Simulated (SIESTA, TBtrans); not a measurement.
# 17 atomic layers of ZnSe(001), Se-terminated, between Ag(100) leads (relaxed at zero bias, lead layers held): electron transport

A study of how the conductance of 17 atomic layers of ZnSe(001), Se-terminated, between Ag(100) leads (relaxed at zero bias, lead layers held) changes with the level of theory. The current runs along the third cell vector; the first and last atoms are layers of the leads.

Program: SIESTA 5.4.2 and TBtrans 5.4.2. Level of theory: PBE, numerical atomic orbitals (DZP), PseudoDojo norm-conserving files converted to PSML; other levels are named step by step, in the first sound run; inputs show where later runs differ. Results are calculated unless marked as measured.

### 1. Set-up

The cell holds 43 atoms: 26 Ag, 9 Se and 8 Zn. Its edges and angles: a = 4.150 Å, b = 4.150 Å, c = 50.944 Å, α = 90.0°, β = 90.0°, γ = 90.0°. Regions: left electrode layer, 8 atoms (8 Ag); scattering region, 27 atoms (10 Ag, 9 Se and 8 Zn); right electrode layer, 8 atoms (8 Ag). The structure's axis is c.

### 2. Relaxing the channel

Contact distances set the coupling to the leads, so they are relaxed before any transport step; the lead layers are held so that they stay copies of the electrode cell.

RELAX.fdf

```
SystemLabel RELAX
NumberOfAtoms 43
NumberOfSpecies 3
%block ChemicalSpeciesLabel
  1 47 Ag
  2 34 Se
  3 30 Zn
%endblock ChemicalSpeciesLabel
LatticeConstant 1.0 Ang
%block LatticeVectors
  4.150000 0.000000 0.000000
  0.000000 4.150000 0.000000
  0.000000 0.000000 50.943762
%endblock LatticeVectors
AtomicCoordinatesFormat Ang
%block AtomicCoordinatesAndAtomicSpecies
  0.000000 0.000000 1.037500 1
  2.075000 2.075000 1.037500 1
  2.075000 0.000000 3.112500 1
  0.000000 2.075000 3.112500 1
  0.000000 0.000000 5.187500 1
  2.075000 2.075000 5.187500 1
  2.075000 0.000000 7.262500 1
  0.000000 2.075000 7.262500 1
  0.000000 0.000000 9.337500 1
  2.075000 2.075000 9.337500 1
  2.075000 0.000000 11.412500 1
  0.000000 2.075000 11.412500 1
  0.000000 0.000000 13.186556 2
  2.075000 0.000000 14.592534 3
  2.075000 2.075000 15.998512 2
  0.000000 2.075000 17.404490 3
  0.000000 0.000000 18.810468 2
  2.075000 0.000000 20.216447 3
  2.075000 2.075000 21.622425 2
  0.000000 2.075000 23.028403 3
  0.000000 0.000000 24.434381 2
  2.075000 0.000000 25.840359 3
  2.075000 2.075000 27.246337 2
  0.000000 2.075000 28.652315 3
  0.000000 0.000000 30.058293 2
  2.075000 0.000000 31.464271 3
  2.075000 2.075000 32.870249 2
  0.000000 2.075000 34.276227 3
  0.000000 0.000000 35.682205 2
  2.075000 0.000000 37.456262 1
  0.000000 2.075000 37.456262 1
  0.000000 0.000000 39.531262 1
  2.075000 2.075000 39.531262 1
  2.075000 0.000000 41.606262 1
  0.000000 2.075000 41.606262 1
  0.000000 0.000000 43.681262 1
  2.075000 2.075000 43.681262 1
  2.075000 0.000000 45.756262 1
  0.000000 2.075000 45.756262 1
  0.000000 0.000000 47.831262 1
  2.075000 2.075000 47.831262 1
  2.075000 0.000000 49.906262 1
  0.000000 2.075000 49.906262 1
%endblock AtomicCoordinatesAndAtomicSpecies
XC.Functional GGA
XC.Authors PBE
PAO.BasisSize DZP
PAO.EnergyShift 0.01 Ry
PAO.SplitNorm 0.15
Mesh.Cutoff 200 Ry
ElectronicTemperature 1200 K
Spin non-polarized
MaxSCFIterations 100
SCF.MustConverge false
SCF.DM.Tolerance 0.001
SCF.H.Tolerance 0.01 eV
SCF.Mixer.Method Pulay
SCF.Mixer.Weight 0.1
SCF.Mixer.History 8
WriteMullikenPop 1
%block kgrid.MonkhorstPack
  3 0 0 0.0
  0 3 0 0.0
  0 0 1 0.0
%endblock kgrid.MonkhorstPack
MD.TypeOfRun Broyden
MD.Steps 14
MD.MaxForceTol 0.1 eV/Ang
MD.MaxDispl 0.15 Ang
Geometry.Must.Converge false
WriteForces true
WriteMDXmol true
%block Geometry.Constraints
  atom [1 -- 8]
  atom [36 -- 43]
%endblock Geometry.Constraints
```

Command:

```
$ OMP_NUM_THREADS=1 mpirun -n 4 siesta RELAX.fdf > relax.out
```

The log of the run:

```text
[set-up: chosen lines alone; mixer, timer, moment and ruler lines and repeats of a warning are left out throughout]
                           *  WELCOME TO SIESTA  *
reinit: Reading from file RELAX.fdf
reinit: System Label: RELAX
Semicore shell(s) with  8 electrons included in the valence for Ag
Semicore shell(s) with 10 electrons included in the valence for Se
Semicore shell(s) with  8 electrons included in the valence for Zn
%block PAO.Basis                 # Define Basis set
# WARNING: This information might be incomplete!
Ag                    5                    # Species label, number of l-shells
 n=4   0   1                         # n, l, Nzeta
   2.481
   1.000
 n=5   0   2                         # n, l, Nzeta
   6.899      5.057
   1.000      1.000
 n=4   1   1                         # n, l, Nzeta
   2.799
   1.000
 n=5   1   1                         # n, l, Nzeta
   6.899
   1.000
 n=4   2   2                         # n, l, Nzeta
   4.369      2.859
   1.000      1.000
Se                    4                    # Species label, number of l-shells
 n=4   0   2                         # n, l, Nzeta
   4.566      3.195
   1.000      1.000
 n=4   1   2                         # n, l, Nzeta
   5.831      4.139
   1.000      1.000
 n=3   2   1                         # n, l, Nzeta
   2.360
   1.000
 n=4   2   1                         # n, l, Nzeta
   5.831
   1.000
Zn                    5                    # Species label, number of l-shells
 n=3   0   1                         # n, l, Nzeta
   2.063
   1.000
 n=4   0   2                         # n, l, Nzeta
   5.524      3.917
   1.000      1.000
 n=3   1   1                         # n, l, Nzeta
   2.281
   1.000
 n=4   1   1                         # n, l, Nzeta
   5.524
   1.000
 n=3   2   2                         # n, l, Nzeta
   3.525      2.132
   1.000      1.000
%endblock PAO.Basis
siesta: System type = bulk
initatomlists: Number of atoms, orbitals, and projectors:     43   808   774
redata: Spin configuration                          = none
redata: Mesh Cutoff                                 =   200.0000 Ry
redata: Max. number of SCF Iter                     =      100
Total number of electrons:   798.000000
siesta: k-grid: Number of k-points = 5
  [ 1 -- 8 ]
  [ 36 -- 43 ]
                        Begin Broyden opt. move =      0
Attempting to read DM from file... Failed...
InitMesh: MESH = 36 x 36 x 450 = 583200
InitMesh: Mesh cutoff (required, used) =   200.000   207.975 Ry
[...]
iscf     Eharris(eV)        E_KS(eV)     FreeEng(eV)     dDmax    Ef(eV) dHmax(eV)
   scf:    1  -183914.229604  -184515.949217  -184517.015629  1.522746 -0.130525 73.897350
   scf:    2  -155888.483618  -175312.915928  -175314.244291  3.882884  0.065302749.709318
   scf:    3  -184048.393546  -184653.084435  -184653.494493  3.990205 -0.730080 51.534852
   scf:    4  -184504.497866  -184687.310759  -184687.794296  0.149884 -0.873683 69.645930
   scf:    5  -184842.135626  -184804.614160  -184805.096516  0.460411 -1.553940 11.235035
   scf:    6  -184757.220067  -184794.697846  -184795.147858  0.156215 -1.809798 37.136718
   scf:    7  -184818.339904  -184817.396598  -184817.856591  0.058830 -1.870650  6.441224
   scf:    8  -184818.502889  -184817.980767  -184818.441808  0.016237 -1.896216  5.758097
   scf:    9  -184819.988736  -184819.412576  -184819.871013  0.063838 -2.053531  1.461320
   scf:   10  -184819.348859  -184819.415694  -184819.876312  0.010978 -2.094619  1.657643
   scf:   11  -184819.407761  -184819.440872  -184819.905501  0.022729 -2.128484  1.635151
   scf:   12  -184819.498320  -184819.488143  -184819.951580  0.006641 -2.158532  0.340168
[... 64 or more further cycles, with the geometry moves between them ...]
   scf:   14  -184819.633416  -184819.633428  -184820.098808  0.000173 -2.269223  0.004074
SCF Convergence by DM+H criterion
max |DM_out - DM_in|         :     0.0001725133
max |H_out - H_in|      (eV) :     0.0040741300
SCF cycle converged after 14 iterations
[...]
siesta: E_KS(eV) =          -184819.6334
[...]
Max    0.100058    constrained
[...]
[... cut ...]
[...]
iscf     Eharris(eV)        E_KS(eV)     FreeEng(eV)     dDmax    Ef(eV) dHmax(eV)
   scf:    1  -184818.876064  -184819.417494  -184819.880726  0.014476 -2.336337  4.143529
   scf:    2  -169553.298635  -179739.472988  -179740.302194  1.934176 -1.470307584.809781
   scf:    3  -184872.876251  -184819.522479  -184819.985904  1.928388 -2.282395  2.442451
   scf:    4  -184819.536077  -184819.611451  -184820.077414  0.003946 -2.273643  0.877912
   scf:    5  -184819.377446  -184819.568539  -184820.031315  0.006569 -2.285857  2.310577
   scf:    6  -184819.578229  -184819.629716  -184820.094448  0.003347 -2.276783  0.648234
   scf:    7  -184819.640434  -184819.640365  -184820.105665  0.001287 -2.271643  0.208619
   scf:    8  -184819.640636  -184819.640944  -184820.106108  0.000652 -2.270877  0.125507
   scf:    9  -184819.641114  -184819.641164  -184820.106356  0.000437 -2.269774  0.044247
   scf:   10  -184819.641082  -184819.641137  -184820.106389  0.000222 -2.269666  0.026740
   scf:   11  -184819.641202  -184819.641175  -184820.106408  0.000231 -2.269506  0.006694
SCF Convergence by DM+H criterion
max |DM_out - DM_in|         :     0.0002309616
max |H_out - H_in|      (eV) :     0.0066936720
SCF cycle converged after 11 iterations
[...]
siesta: E_KS(eV) =          -184819.6412
[...]
Max    0.086779    constrained
[...]
outcoor: Relaxed atomic coordinates (Ang):
[...]
siesta: Final energy (eV):
siesta:  Band Struct. =  -27598.088699
siesta:       Kinetic =   76949.444772
siesta:       Hartree =  165908.013704
siesta:         Edftu =       0.000000
siesta:       Eso     =       0.000000
siesta:    Ext. field =       0.000000
siesta:         Exch. =  -25759.553496
siesta:         Corr. =   -1456.283303
siesta:     Bulk bias =       0.000000
siesta:   Exch.-corr. =  -27215.836799
siesta:  Ion-electron = -412957.760251
siesta:       Ion-ion =   12496.497398
siesta:       Ekinion =       0.000000
siesta: D3 dispersion =       0.000000
siesta:         Total = -184819.641175
siesta:         Fermi =      -2.269506
[...]
WARNING: BASIS_ENTHALPY and BASIS_HARRIS_ENTHALPY files are deprecated. They will be removed in future releases.
[...]
Job completed
Job completed
```

It took 7.3 min on 4 MPI ranks of Arm Neoverse V1, shared host; peak memory 1.1 GiB.

The steps of the relaxation:

| step | energy less that of the first step (eV) |
| --- | --- |
| 1 | 0.0000 |
| 2 | -0.0298 |
| 3 | -0.1020 |
| 4 | -0.1230 |
| 5 | -0.1332 |

The atoms that moved most (Å):

| atom | dx | dy | dz | length |
| --- | --- | --- | --- | --- |
| Ag31 | 0.000 | 0.000 | 0.127 | 0.127 |
| Ag11 | 0.000 | 0.000 | -0.127 | 0.127 |
| Zn14 | 0.000 | 0.000 | 0.070 | 0.070 |
| Zn28 | 0.000 | 0.000 | -0.067 | 0.067 |
| Se29 | 0.000 | 0.000 | -0.064 | 0.064 |
| Se13 | 0.000 | 0.000 | 0.056 | 0.056 |
| Ag32 | 0.000 | 0.000 | 0.036 | 0.036 |
| Ag33 | 0.000 | 0.000 | 0.035 | 0.035 |

Numbers from this step:

```yaml
free_energy: -184820.1064 eV
fermi_energy: -2.270 eV
orbitals: 808
largest_force_component_on_a_free_atom: 0.08678 eV/Å
geometry_steps: 6
```

The path lists 5 of the run's 6 geometries; the energy of the last one is missing from the table. From the first geometry to the last the energy changes by -0.141 eV.

### 3. Bulk run of the lead

This step: PBE, numerical atomic orbitals (DZP), PseudoDojo norm-conserving files converted to PSML; periodic bulk run (SIESTA 5.4.2).

System of this step: principal layer of the lead. The cell holds 8 atoms: 8 Ag. Its edges and angles: a = 4.150 Å, b = 4.150 Å, c = 8.300 Å, α = 90.0°, β = 90.0°, γ = 90.0°. The structure's axis is c.

The half-infinite leads enter through self-energies, which come from the Hamiltonian of one bulk principal layer. This run also gives the lead's Fermi level, to which the junction is matched.

ELEC.fdf

```
SystemLabel ELEC
NumberOfAtoms 8
NumberOfSpecies 3
%block ChemicalSpeciesLabel
  1 47 Ag
  2 34 Se
  3 30 Zn
%endblock ChemicalSpeciesLabel
LatticeConstant 1.0 Ang
%block LatticeVectors
  4.150000 0.000000 0.000000
  0.000000 4.150000 0.000000
  0.000000 0.000000 8.300000
%endblock LatticeVectors
AtomicCoordinatesFormat Ang
%block AtomicCoordinatesAndAtomicSpecies
  0.000000 0.000000 1.037500 1
  2.075000 2.075000 1.037500 1
  2.075000 0.000000 3.112500 1
  0.000000 2.075000 3.112500 1
  0.000000 0.000000 5.187500 1
  2.075000 2.075000 5.187500 1
  2.075000 0.000000 7.262500 1
  0.000000 2.075000 7.262500 1
%endblock AtomicCoordinatesAndAtomicSpecies
XC.Functional GGA
XC.Authors PBE
PAO.BasisSize DZP
PAO.EnergyShift 0.01 Ry
PAO.SplitNorm 0.15
Mesh.Cutoff 300 Ry
ElectronicTemperature 300 K
Spin non-polarized
MaxSCFIterations 200
SCF.MustConverge true
SCF.DM.Tolerance 0.0001
SCF.H.Tolerance 0.001 eV
SCF.Mixer.Method Pulay
SCF.Mixer.Weight 0.05
SCF.Mixer.History 10
WriteMullikenPop 1
%block kgrid.MonkhorstPack
  6 0 0 0.0
  0 6 0 0.0
  0 0 12 0.0
%endblock kgrid.MonkhorstPack
Diag.ParallelOverK true
TS.HS.Save true
TS.DE.Save true
```

Command:

```
$ OMP_NUM_THREADS=1 mpirun -n 4 siesta ELEC.fdf > periodic.lead.out
```

The log of the run:

```text
[set-up: chosen lines alone; mixer, timer, moment and ruler lines and repeats of a warning are left out throughout]
                           *  WELCOME TO SIESTA  *
reinit: Reading from file ELEC.fdf
reinit: System Label: ELEC
Semicore shell(s) with  8 electrons included in the valence for Ag
Semicore shell(s) with 10 electrons included in the valence for Se
Semicore shell(s) with  8 electrons included in the valence for Zn
%block PAO.Basis                 # Define Basis set
# WARNING: This information might be incomplete!
Ag                    5                    # Species label, number of l-shells
 n=4   0   1                         # n, l, Nzeta
   2.481
   1.000
 n=5   0   2                         # n, l, Nzeta
   6.899      5.057
   1.000      1.000
 n=4   1   1                         # n, l, Nzeta
   2.799
   1.000
 n=5   1   1                         # n, l, Nzeta
   6.899
   1.000
 n=4   2   2                         # n, l, Nzeta
   4.369      2.859
   1.000      1.000
Se                    4                    # Species label, number of l-shells
 n=4   0   2                         # n, l, Nzeta
   4.566      3.195
   1.000      1.000
 n=4   1   2                         # n, l, Nzeta
   5.831      4.139
   1.000      1.000
 n=3   2   1                         # n, l, Nzeta
   2.360
   1.000
 n=4   2   1                         # n, l, Nzeta
   5.831
   1.000
Zn                    5                    # Species label, number of l-shells
 n=3   0   1                         # n, l, Nzeta
   2.063
   1.000
 n=4   0   2                         # n, l, Nzeta
   5.524      3.917
   1.000      1.000
 n=3   1   1                         # n, l, Nzeta
   2.281
   1.000
 n=4   1   1                         # n, l, Nzeta
   5.524
   1.000
 n=3   2   2                         # n, l, Nzeta
   3.525      2.132
   1.000      1.000
%endblock PAO.Basis
siesta: System type = bulk
initatomlists: Number of atoms, orbitals, and projectors:      8   152   144
redata: Spin configuration                          = none
redata: Mesh Cutoff                                 =   300.0000 Ry
redata: Max. number of SCF Iter                     =      200
Total number of electrons:   152.000000
siesta: k-grid: Number of k-points = 240
Attempting to read DM from file... Failed...
InitMesh: MESH = 48 x 48 x 90 = 207360
InitMesh: Mesh cutoff (required, used) =   300.000   324.961 Ry
[...]
iscf     Eharris(eV)        E_KS(eV)     FreeEng(eV)     dDmax    Ef(eV) dHmax(eV)
   scf:    1   -33626.765966   -33702.367965   -33702.377704  1.337438 -0.231572 13.179161
   scf:    2   -33720.193649   -33711.501987   -33711.512047  0.179377 -0.526206 11.363731
   scf:    3   -33748.043763   -33737.054961   -33737.061455  0.850529 -1.933627  0.555335
   scf:    4   -33736.408120   -33736.864621   -33736.870431  0.087527 -2.103785  1.002022
   scf:    5   -33737.217442   -33737.090571   -33737.097038  0.108393 -2.141066  0.178286
   scf:    6   -33737.091818   -33737.094392   -33737.100808  0.011917 -2.100508  0.074583
   scf:    7   -33737.095800   -33737.095522   -33737.101974  0.007305 -2.106330  0.007785
mix: Pulay -- inversion failed, > SVD [rank/size] 3 / 6
   scf:    8   -33737.095524   -33737.095523   -33737.101975  0.000057 -2.106058  0.007202
   scf:    9   -33737.095532   -33737.095528   -33737.101979  0.000145 -2.106015  0.005878
   scf:   10   -33737.095534   -33737.095531   -33737.101982  0.000119 -2.105980  0.004802
   scf:   11   -33737.095535   -33737.095533   -33737.101983  0.000097 -2.105953  0.003923
   scf:   12   -33737.095536   -33737.095535   -33737.101985  0.000100 -2.105977  0.003268
   scf:   13   -33737.095541   -33737.095539   -33737.101987  0.000335 -2.105829  0.000022
   scf:   14   -33737.095539   -33737.095539   -33737.101987  0.000000 -2.105829  0.000021
SCF Convergence by DM+H criterion
max |DM_out - DM_in|         :     0.0000002941
max |H_out - H_in|      (eV) :     0.0000211428
SCF cycle converged after 14 iterations
[...]
siesta: E_KS(eV) =           -33737.0955
[...]
Max    0.000479    constrained
[...]
siesta: Final energy (eV):
siesta:  Band Struct. =   -4818.943454
siesta:       Kinetic =   11528.622797
siesta:       Hartree =    7948.866836
siesta:         Edftu =       0.000000
siesta:       Eso     =       0.000000
siesta:    Ext. field =       0.000000
siesta:         Exch. =   -4763.548441
siesta:         Corr. =    -275.729129
siesta:     Bulk bias =       0.000000
siesta:   Exch.-corr. =   -5039.277570
siesta:  Ion-electron =  -28027.602796
siesta:       Ion-ion =  -20147.704805
siesta:       Ekinion =       0.000000
siesta: D3 dispersion =       0.000000
siesta:         Total =  -33737.095539
siesta:         Fermi =      -2.105829
[...]
WARNING: BASIS_ENTHALPY and BASIS_HARRIS_ENTHALPY files are deprecated. They will be removed in future releases.
[...]
Mulliken Atomic Populations:
Atom #   charge [q] valence [e]  Species
     1    -0.000000   19.000000  Ag
     2     0.000000   19.000000  Ag
     3    -0.000000   19.000000  Ag
     4     0.000000   19.000000  Ag
     5    -0.000000   19.000000  Ag
     6     0.000000   19.000000  Ag
     7    -0.000000   19.000000  Ag
     8     0.000000   19.000000  Ag
--------------------
 Total     0.000000
[...]
Job completed
Job completed
```

It took 28 s on 4 MPI ranks; peak memory 0.83 GiB.

Numbers from this step:

```yaml
free_energy: -33737.1020 eV
fermi_energy: -2.106 eV
orbitals: 152
largest_coupling_past_the_next_principal_layer: 0 eV
```

SIESTA lists orbital radii in bohr. The longest on the lead's atoms, 6.90 bohr, is 3.65 Å, so two such orbitals overlap up to 7.30 Å; the nearest atoms of layers two apart are 10.58 Å apart. The projectors of the pseudopotentials let the Hamiltonian reach a little farther than the overlap.

A principal layer may touch only the next one. The stored Hamiltonian has no element past the next layer.

(Continued in part 2 of 3.)

[Logs are printed without paths, hosts, clocks, repeated set-up lines and the standing remarks that a program may print on its own settings, such as how far it seeks lower states.]

[Hosts, paths, dates, database ids (printed as entryN), source tags and the programs' standing remarks are cut or masked in the printed files.]

[The hand estimate by Mott's formula is printed only where it lies within 25 % of the full integral.]
